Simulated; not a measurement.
# Quasiparticle gap of TeMoS (2H monolayer (Janus))

How far does one-shot GW move the PBE gap of TeMoS (2H monolayer (Janus))?

Program: an electronic-structure code. Level of theory: PBE, then G0W0 on it, plane waves, PAW. Results are calculated unless marked as measured.

## 1. The starting structure

The cell holds 3 atoms: 1 Mo, 1 S and 1 Te. Its edges and angles: a = 3.367 Å, b = 3.367 Å, c = 30.000 Å, α = 90.0°, β = 90.0°, γ = 120.0°. Vacuum lies along c.

Structure file:

```cif
data_structure
_symmetry_space_group_name_H-M 'P 1'
_symmetry_Int_Tables_number 1
_cell_length_a 3.3672
_cell_length_b 3.3672
_cell_length_c 30.0000
_cell_angle_alpha 90.000
_cell_angle_beta 90.000
_cell_angle_gamma 120.000
_cell_volume 294.57
loop_
_atom_site_label
_atom_site_type_symbol
_atom_site_fract_x
_atom_site_fract_y
_atom_site_fract_z
_atom_site_occupancy
Mo1 Mo 0.33333 0.66667 0.50720 1
S2 S 0.66667 0.33333 0.55625 1
Te3 Te 0.66667 0.33333 0.44375 1
```

The structure was relaxed with PBE. The runs that relaxed it are not among those shown. Spin-orbit coupling is left out unless a step names it. The default PAW set here is soft_2. Its files were made with PBE. The Coulomb interaction is cut off across the vacuum.

## 2. The PBE band structure

Levels along a band path, at the cheap level, show where the edges lie and whether the meshes to come will hold them.

This step: DFT, PBE, plane waves, PAW.

input.yaml reads:

```yaml
crystal:
  lattice:
    - [3.3671754282, 0.0, 0.0]
    - [-1.6835877141, 2.9160594598, 0.0]
    - [0.0, 0.0, 30.0]
  atoms:
    - { symbol: Mo, position: [0.3333333333, 0.6666666667, 0.5072013274] }
    - { symbol: S, position: [0.6666666667, 0.3333333333, 0.5562519844] }
    - { symbol: Te, position: [0.6666666667, 0.3333333333, 0.4437480156] }
  periodic: [true, true, false]
kpoints:
  mp_grid: { grid: [6, 6, 1] }
  band_path:
    path:
      - [0, 0, 0]
      - [0.5, 0, 0]
      - [0.3333333333333, 0.3333333333333, 0]
      - [0, 0, 0]
    npoints: 10
hamiltonian:
  xc: pbe
scf:
  occupations: { method: fermi_dirac, width: 0.02 }
  n_extra_bands: 5
output:
  eigenvalues: true
  write_density: true
  write_potential: true
  elf: true
  volumetric_format: npy
```

Started as:

```console
$ dft run input.yaml --threads 3 --pin off --max-ram 92160MiB --backend cuda --events-out ev --progress --plain --runs-dir out --devices 1 --max-vram 13GiB
```

Numbers of over 12 decimals in the logs are rounded to 6 here.

What it wrote:

```text
scf.n_extra_bands = 5 over 18 filled bands (N_el = 36.0): the run solves 23 bands
GPUs: using 1 of 1 available (devices: 1).
Engine: dft, x86_64-unknown-linux-gnu
Pseudopotentials: kind: paw
Pseudopotential: Mo, paw, valence charge 14, recommended cutoff 420 eV (normal), Mo.paw
Pseudopotential: S, paw, valence charge 6, recommended cutoff 420 eV (normal), S.paw
Pseudopotential: Te, paw, valence charge 16, recommended cutoff 420 eV (normal), Te.paw
Functional definition: PBE
  parameter kappa = 0.804
  parameter beta = 0.066725
  exchange = pbe_x(kappa = kappa, mu = beta*pi^2/3)
  correlation = pbe_c(beta = beta)
device memory: the entry about to start is reckoned to put 3.7 GiB on a device that reports 27.6 GiB free (of which the cap on the GPU budget leaves the run 13.0 GiB)
GPU FFT provider: cuFFT
GPU libraries: cuBLAS 13.8.2, cuFFT 12.4.0, cuSOLVER 12.3.4
Crystal: 3 atoms, lattice volume = 294.567 Å³
Basis set: ecut = 420 eV, 5825 PW (Γ)
Bands: 23, of which v1, the nominal top of the filled ones, is band 18 counted from 1 (17 counted from 0)
Symmetry: 6 space group operations
Space group: P3m1 (ITA 156), of the structure as read, at distance tolerance 6.7e-5 Å
k-points: 7 of 36 (time reversal used)
Non-local potential: Mo, projectors of the file, l = 0: 3, l = 1: 2, l = 2: 2, l = 3: 1
Non-local potential: S, projectors of the file, l = 0: 2, l = 1: 2, l = 2: 2
Non-local potential: Te, projectors of the file, l = 0: 2, l = 1: 2, l = 2: 2, l = 3: 2
PAW form: soft (Blöchl's): semilocal exchange-correlation on the pseudo side does not see the compensation charge
PAW one-centre angular grid: Mo, 590 points (default); XC on 64 Gauss nodes
PAW one-centre angular grid: S, 110 points (default); XC on 64 Gauss nodes
PAW one-centre angular grid: Te, 590 points (default); XC on 64 Gauss nodes
Initial density: superposition of atomic densities (neutral atoms: chi_scale 0, normalization atom), corrected by the library's trained network
Initial wavefunctions: pseudopotential atomic-orbital guess
GPU buffer pool allocated for 124416 grid points (all kernels)
GPU transforms: local potential and band sums: pruned to the plane-wave sphere, on 24×24×216
Functional: x = pbe(κ = 0.804, μ = 0.219515), c = pbe(β = 0.066725)
SCF iter   1: F=—  HF=-12839.562448 eV  |F-HF|=—  |Δ(HF+E_count)|=         —  Δρ=2.62e-3  dr2=2.61e-2  ethr=1.77e-3  ⟨swp⟩=16.1  Hψ=1418  notcnv=0
preconditioner: auto → Resta (q_TF=auto, 1.922 Å⁻¹)  ε∞=2.4  [insulator: Δε(μ)=0.997 eV  Ē_g=7.842 eV  σ=0.020 eV  W_gap=1.00  n_scr=18 (ndim 8)  ℏωp=9.2 eV  f_vac=0.755  D(μ)=0.00/eV (n_scr^D=0)  ε∞_Penn≈2.4  vacuum switching on, ρ_ref=4.5e-3 e/Å³]
SCF iter   2: F=—  HF=-12839.571201 eV  |F-HF|=—  |Δ(HF+E_count)|=   8.75e-3  Δρ=1.80e-3  dr2=6.95e-2  ethr=7.24e-5  ⟨swp⟩=4.3  Hψ=411  notcnv=0  defer=6
SCF iter   3: F=—  HF=-12839.567521 eV  |F-HF|=—  |Δ(HF+E_count)|=   3.68e-3  Δρ=1.13e-3  dr2=9.11e-3  ethr=7.24e-5  ⟨swp⟩=3.6  Hψ=256  notcnv=0  defer=6
SCF iter   4: F=—  HF=-12839.568426 eV  |F-HF|=—  |Δ(HF+E_count)|=   9.05e-4  Δρ=4.21e-4  dr2=1.10e-3  ethr=2.53e-5  ⟨swp⟩=2.3  Hψ=214  notcnv=0  defer=6
SCF iter   5: F=—  HF=-12839.568631 eV  |F-HF|=—  |Δ(HF+E_count)|=   2.05e-4  Δρ=1.85e-4  dr2=1.28e-4  ethr=3.07e-6  ⟨swp⟩=3.1  Hψ=256  notcnv=0  defer=6
SCF iter   6: F=—  HF=-12839.568554 eV  |F-HF|=—  |Δ(HF+E_count)|=   7.67e-5  Δρ=5.01e-5  dr2=6.40e-6  ethr=3.56e-7  ⟨swp⟩=3.7  Hψ=336  notcnv=0  defer=6
SCF iter   7: F=—  HF=-12839.568851 eV  |F-HF|=—  |Δ(HF+E_count)|=   2.97e-4  Δρ=1.15e-5  dr2=3.16e-7  ethr=1.78e-8  ⟨swp⟩=3.6  Hψ=356  notcnv=0  defer=6
SCF iter   8: F=-12839.568852 eV  HF=-12839.568851 eV  |F-HF|=2.35e-7  |Δ(HF+E_count)|=   8.30e-7  Δρ=4.32e-6  dr2=4.87e-8  ethr=2.78e-10  ⟨swp⟩=14.7  Hψ=695  notcnv=0
SCF 1 converged in 8 iterations: F = -12839.568852 eV  dr2 = 4.87e-8
  greatest PAW one-centre occupation: 0.998 electrons in one spin orbital (limit 2), on the Mo atom at site 0 (counted from 0), in its partial waves of l = 0
device memory: the entry about to start is reckoned to put 2.2 GiB on a device that reports 26.0 GiB free (of which the cap on the GPU budget leaves the run 13.0 GiB)
NSCF: frozen V_eff on 31 k-points, pencils in batches of 32, up to order 104
WARN: The output density's exchange-correlation potential varies sharply where the density is thin. Do not read a vacuum level from v_tot or v_xc, or from such a field of the output density. On a cell that repeats whose density bears no net charge and no dipole along the vacuum's axis use v_es (v_loc + v_h of the components); under efield.dipole_correction with no amplitude use v_es + v_field, which holds any externa [...]
SCF converged after 8 iterations
Free energy (F): -12839.568852 eV
Harris-Foulkes:  -12839.568851 eV  (|F-HF|=2.35e-7)
Internal energy: -12839.568852 eV  (E = F + TS)
E sigma→0 (E₀):  -12839.568852 eV
Fermi energy:    -4.619028 eV
--- Per-component energies (eV) ---
  E_band       = -974.186423
  E_kinetic    = 728.695753
  E_local      = -73001.199293  (includes V_loc(G=0)·N_el)
  E_nonlocal   = -138.679098
  E_hartree    = 36193.437296
  E_xc         = -404.999439
  E_vxc        = -420.761292  (∫ρ·V_xc dr)
  E_paw        = -8464.142084  (= ΣΔE_a)
  E_vpaw       = -529.115181  (= ΣTr[D̂ρ^β])
  E_aug_tail   = -0.000132  (compensation charges beyond the density's cutoff)
  E_ewald      = 32247.318145
  E_smearing   = -0.000000  (= −TS)
  E_closure    = -0.000000  (closes the sum)
  Σ components = -12839.568852   (vs F -12839.568852, Δ=0.00e0)
--- Band table (eV; the first three rows and the last of 7) ---
  k-point 0: bands = [... 14 lower, -7.6488, -6.1736, -6.1736, -5.1118, -2.6677 (-2.6677°), -2.6677 (-2.6677°), -1.6363, -1.6363, ... 1 higher]
  k-point 1: bands = [... 14 lower, -7.6481, -6.6582, -6.3892, -5.3687, -3.3032, -2.7959, -2.7011, -1.8571, ... 1 higher]
  k-point 2: bands = [... 14 lower, -8.0101, -7.1366, -6.1221, -6.0631, -3.7975, -3.3845, -2.2432, -1.5469, ... 1 higher]
  k-point 6: bands = [... 14 lower, -8.6000, -8.2791, -7.2278, -5.5128, -4.1123, -3.0355, -2.3794, -1.0898, ... 1 higher]
  ° read free of the cell's end (the report's vacuum.weakly_bound_levels)
```

Wall time 10 s (1 × NVIDIA H100 80GB HBM3 (shared by 6 runs) with 3 threads of AMD EPYC 7R13 (Zen 3), shared host); peak memory 1 GiB; 11 s of CPU time.

Numbers from this step:

- filled bands: 18
- gap: 0.9996 eV
- valence top at: Γ
- conduction bottom at: K
- least direct gap: 1.401 eV
- cell height: 30.00 Å
- thickness between outer atoms: 3.375 Å
- ionisation potential (top face): 5.848 eV
- electron affinity (top face): 4.848 eV

The gap is indirect, with the least direct gap 0.40 eV higher.

The electronic bands at the labelled points (eV, zero at the top of the highest nominally filled band):

| point | band 15 | band 16 | band 17 | band 18 | band 19 | band 20 | band 21 | band 22 |
| --- | --- | --- | --- | --- | --- | --- | --- | --- |
| Γ | -2.54 | -1.06 | -1.06 | 0.00 | 2.44 | 2.44 | 3.48 | 3.48 |
| halfway | -2.74 | -1.86 | -1.23 | -0.67 | 1.31 | 2.05 | 2.53 | 3.41 |
| M | -3.10 | -2.08 | -0.80 | -0.71 | 1.53 | 1.68 | 3.04 | 3.66 |
| halfway | -3.22 | -2.46 | -2.02 | -0.44 | 1.31 | 2.04 | 2.72 | 3.42 |
| K | -3.49 | -3.17 | -2.12 | -0.40 | 1.00 | 2.08 | 2.73 | 4.02 |
| halfway | -3.07 | -1.86 | -1.63 | -0.54 | 1.12 | 1.80 | 2.33 | 3.43 |
| Γ | -2.54 | -1.06 | -1.06 | 0.00 | 2.44 | 2.44 | 3.48 | 3.48 |

ELF in the ca plane at fractional y = 0.333, with atoms of S and Te within 0.2 Å of it. It is the smooth field of the valence electrons, not physical close to the nuclei.

Ten even steps from '0' (0.00) to '9' (0.94), each cell a mean:
```
00000000000002468754455322478888742000000000
00000000000024788631135423686699974100000000
00000000000025798510024423661189985200000000
00000000000025788620034423673489975200000000
00000000000013678753345422588899863100000000
00000000000001246655555222357776421000000000
00000000000000012334442122123321000000000000
00000000000000001123331133112110000000000000
00000000000000124555553222235553210000000000
```
Columns run along c (16.0 Å, from fractional 0.21 to 0.74 of the cell), rows up along a (3.4 Å). Atoms in or near the plane, at fractional coordinates: S at (0.56, 0.67), Te at (0.44, 0.67).

Electrostatic potential energy in the ca plane at fractional y = 0.333, with atoms of S and Te within 0.2 Å of it. With pseudopotentials it is smooth inside the atoms' cores, unlike the true potential.

Ten even steps from '0' (-30 eV) to '9' (1 eV), each cell a mean:
```
99999999999874222477777534799999999999999999
99999999999852797257874000289999999999999999
99999999999844999348872000079999999999999999
99999999999843999257873000179999999999999999
99999999999863453367776201589999999999999999
99999999999986434676667767899999999999999999
99999999999988777775346889999999999999999999
99999999999998888864346889999999999999999999
99999999999987666776557788999999999999999999
```
Columns run along c (16.0 Å, from fractional 0.27 to 0.80 of the cell; values clipped at the 3rd and 97th percentile), rows up along a (3.4 Å). Atoms in or near the plane, at fractional coordinates: S at (0.56, 0.67), Te at (0.44, 0.67).

## 3. The quasiparticle correction

G0W0 replaces the xc potential by the self-energy, built once from these orbitals. Only a window of levels is corrected, while the sums run over the empty bands that the input names.

This step: G0W0 on PBE, plane waves, PAW.

input.yaml, the sections that differ from step 2:

```yaml
kpoints:
  mp_grid: { grid: [9, 9, 1] }
scf:
  occupations: { method: fixed }
  convergence: { dr2_threshold: 1.0e-10 }
gw:
  n_empty_bands: 771
  ecut_chi: 110.0
  qp_bands: [v2, c2]
  qp_kpoints: band_edges
  screening: { model: contour_deformation }
# crystal, hamiltonian: as in step 2
# output: removed
```

What it wrote:

```text
GPUs: using 1 of 1 available (devices: 1).
[...]
GPU FFT provider: cuFFT
GPU libraries: cuBLAS 13.8.2, cuFFT 12.4.0, cuSOLVER 12.3.4
Crystal: 3 atoms, lattice volume = 294.567 Å³
Basis set: ecut = 420 eV, 5825 PW (Γ)
Bands: 22, of which v1, the nominal top of the filled ones, is band 18 counted from 1 (17 counted from 0)
Symmetry: 6 space group operations
[...]
k-points: 12 of 81 (time reversal used)
[...]
GPU buffer pool allocated for 124416 grid points (all kernels)
[...]
SCF iter   1: F=—  HF=-12839.564201 eV  |F-HF|=—  |Δ(HF+E_count)|=         —  Δρ=2.61e-3  dr2=2.49e-2  ethr=1.77e-3  ⟨swp⟩=7.8  Hψ=1588  notcnv=0  defer=22
[...]
SCF iter  11: F=-12839.569669 eV  HF=-12839.569669 eV  |F-HF|=1.09e-11  |Δ(HF+E_count)|=  8.73e-11  Δρ=5.60e-8  dr2=3.84e-11  ethr=1.00e-12  ⟨swp⟩=11.4  Hψ=1408  notcnv=0
SCF 1 converged in 11 iterations: F = -12839.569669 eV  dr2 = 3.84e-11
[...]
NSCF: frozen V_eff on 12 k-points, pencils in batches of 32, up to order 88
the band table was solved once the SCF had ended and its energy, with any forces and stress, was formed, with the checks that follow a solve (1930 applications of the Hamiltonian). They found nothing against the state; the energy, forces and stress were not computed again (output.eigenvalues in the input reference)
[...]
NSCF: frozen V_eff on 12 k-points
G₀W₀ screening: q 1/12
[... further progress lines ...]
[...]
SCF converged after 11 iterations
Free energy (F): -12839.569669 eV
[...]
Internal energy: -12839.569669 eV  (E = F + TS)
E sigma→0 (E₀):  -12839.569669 eV
Fermi energy:    -5.111168 eV
[...]
--- Band table (eV; the first three rows and the last of 12) ---
  k-point 0: bands = [... 14 lower, -7.6490, -6.1734, -6.1734, -5.1112, -2.6676, -2.6676, -1.6365, -1.6365]
  k-point 1: bands = [... 14 lower, -7.5303, -6.4121, -6.3081, -5.1919, -2.8781, -2.6033, -2.5691, -1.8292]
  k-point 2: bands = [... 14 lower, -7.8138, -6.8856, -6.3871, -5.6418, -3.6994, -2.9348, -2.6829, -1.7606]
  k-point 11: bands = [... 14 lower, -8.6003, -8.2788, -7.2278, -5.5133, -4.1115, -3.0353, -2.3798, -1.0895]
--- G₀W₀: contour deformation, 7 samples at zero and on the imaginary axis and 2 off it, 81 q-points, 771 empty bands' worth ---
  eigenvalues of the whole cell's RPA ε∞ on this k-mesh (on a slab, of 1 + 4πα/V) = 1.1832, 4.7155, 4.7155; static W/v taken at q = 0 is 0.425969
  gw.qp_kpoints: band_edges: 12 of 12 stored k-points solved, in 1 pass; an edge of the gap read off the rows below is read off those points alone
    ik  band        ε_KS         Σx   Σc(E_QP)       V_xc       Z   E_QP_lin       E_QP  E_QP is
     0    17     -6.1734   -19.8360     0.8022   -18.9412  0.6957    -6.2663    -6.2659  root
     0    18     -5.1112   -17.9997     0.6355   -17.1633  0.6963    -5.3131    -5.3120  root
     0    19     -2.6676   -13.8011    -4.1032   -18.3472  0.6868    -2.2159    -2.2247  root
     0    20     -2.6676   -13.8011    -4.1032   -18.3472  0.6868    -2.2159    -2.2247  root
     1    17     -6.3081   -19.6391     0.8930   -18.6317  0.6935    -6.4231    -6.4225  root
     1    18     -5.1919   -18.3125     0.7482   -17.3648  0.6957    -5.3925    -5.3914  root
     1    19     -2.8781   -13.4196    -4.0482   -17.8996  0.6968    -2.4379    -2.4463  root
     1    20     -2.6033   -14.0078    -4.1738   -18.6158  0.6787    -2.1597    -2.1690  root
     2    17     -6.3871   -19.2175     1.0133   -18.0335  0.6933    -6.5592    -6.5579  root
     2    18     -5.6418   -18.4731     1.0018   -17.2686  0.6912    -5.8460    -5.8445  root
     2    19     -3.6994   -13.2314    -3.7311   -17.3697  0.7109    -3.2862    -3.2923  root
     2    20     -2.9348   -14.0032    -3.9733   -18.3655  0.6867    -2.5379    -2.5459  root
     3    17     -6.1223   -18.5231     1.0184   -17.2284  0.7069    -6.4014    -6.3986  root
     3    18     -6.0630   -18.2426     1.1624   -16.8742  0.6834    -6.2709    -6.2690  root
     3    19     -3.7973   -13.7192    -3.9054   -18.0765  0.7004    -3.3376    -3.3455  root
     3    20     -3.3849   -14.8441    -3.9689   -19.2732  0.6911    -2.9156    -2.9246  root
     4    17     -5.9691   -17.7038     1.0556   -16.3987  0.6926    -6.2214    -6.2186  root
     4    18     -5.8617   -17.6925     1.0394   -16.2659  0.7200    -6.2539    -6.2489  root
     4    19     -3.5672   -16.0219    -4.1957   -20.7793  0.6833    -2.9922    -3.0055  root
     4    20     -3.5039   -14.3232    -4.2894   -19.0929  0.6842    -3.0120    -3.0236  root
     5    17     -6.4147   -18.4076     0.9593   -17.2052  0.7009    -6.6602    -6.6577  root
     5    18     -5.4096   -18.6353     0.9144   -17.5206  0.6949    -5.6112    -5.6099  root
     5    19     -3.4864   -13.1371    -3.7315   -17.2534  0.7134    -3.0958    -3.1015  root
     5    20     -2.9197   -13.5348    -4.1999   -18.1984  0.6928    -2.4467    -2.4561  root
     6    17     -6.7490   -17.8275     1.2841   -16.2388  0.6938    -7.0585    -7.0535  root
     6    18     -5.7069   -18.7613     0.9758   -17.5851  0.6947    -5.9086    -5.9073  root
     6    19     -3.9492   -13.5100    -3.6323   -17.5680  0.7099    -3.5174    -3.5235  root
     6    20     -3.3096   -14.4136    -4.1125   -18.9801  0.6902    -2.8459    -2.8556  root
     7    17     -6.8843   -17.6459     1.8044   -15.4477  0.6858    -7.2845    -7.2782  root
     7    18     -5.7078   -18.4478     0.7927   -17.4536  0.6988    -5.9106    -5.9093  root
     7    19     -3.7673   -13.9073    -3.8286   -18.1773  0.6991    -3.3186    -3.3261  root
     7    20     -3.4114   -15.6669    -4.3950   -20.6069  0.6784    -2.8515    -2.8664  root
     8    17     -6.8712   -17.2998     1.7302   -15.1485  0.6907    -7.2986    -7.2923  root
     8    18     -5.5625   -18.0627     0.6444   -17.2025  0.7034    -5.7797    -5.7783  root
     8    19     -3.6885   -15.6013    -4.1450   -20.2788  0.6821    -3.1434    -3.1560  root
     8    20     -3.2160   -15.0883    -4.4178   -20.0096  0.6769    -2.6981    -2.7125  root
     9    17     -6.8030   -18.0007     1.7956   -15.7665  0.6979    -7.2490    -7.2416  root
     9    18     -5.7736   -18.5873     0.7925   -17.6264  0.6939    -5.9430    -5.9420  root
     9    19     -3.9328   -13.6719    -3.6305   -17.7306  0.7063    -3.4982    -3.5045  root
     9    20     -3.3570   -15.7776    -4.5072   -20.8343  0.6740    -2.7909    -2.8074  root
    10    17     -7.0824   -18.3980     1.9917   -15.9879  0.6876    -7.5037    -7.5008  root
    10    18     -5.6225   -18.3464     0.4136   -17.8067  0.6970    -5.7490    -5.7485  root
    10    19     -3.8841   -15.2787    -3.8908   -19.6713  0.6883    -3.3725    -3.3823  root
    10    20     -3.1007   -14.5307    -4.2898   -19.3119  0.6847    -2.5967    -2.6092  root
    11    17     -7.2278   -18.9188     2.0797   -16.4612  0.6879    -7.6131    -7.6056  root
    11    18     -5.5133   -18.3133     0.1500   -18.0757  0.6988    -5.6011    -5.6009  root
    11    19     -4.1115   -15.7072    -3.7430   -19.9678  0.6891    -3.5846    -3.5939  root
    11    20     -3.0353   -13.3605    -4.0949   -17.9333  0.7004    -2.5467    -2.5575  root
```

It took 5.1 min on 1 × NVIDIA H100 80GB HBM3 (shared by 6 runs) with 3 threads; peak memory 3.4 GiB; 8.6 min of CPU time.

Numbers from this step:

| Property | Result |
| --- | --- |
| bands summed | 789 |
| plane waves in the screening matrix | 741 |
| q-points in the mesh | 81 |
| G0W0 gap on the mesh | 1.718 eV |
| k of the valence top | 0, 0, 0 |
| k of the conduction bottom | 0.3333, 0.3333, 0 |
| starting gap on the mesh | 0.9997 eV |
| Z at the valence top | 0.6963 |
| Z at the conduction bottom | 0.6891 |
| least direct G0W0 gap on the computed points | 2.007 eV |

The gap on the mesh goes from 1.00 eV to 1.72 eV, a correction of +0.72 eV. Between the two edge states, bare exchange in place of the xc potential would open the gap by 5.10 eV, and correlation takes back 4.38 eV.

(Part 1 of 2 ends here.)

[Paths, hosts, dates, memory and timing lines, banners, echoed tables and standing remarks are left out of the program output.]

[Logs are printed without paths, hosts, clocks, repeated set-up lines and the standing remarks that a program may print on its own settings, such as how far it seeks lower states.]

[Runs of the session that timed out or met a known fault of the program may be left out.]

[Cells called generated may have been cut or substituted from an entry of the Crystallography Open Database or the Materials Project.]

[Hosts, paths, dates, database ids (printed as entryN), source tags and the programs' standing remarks are cut or masked in the printed files.]
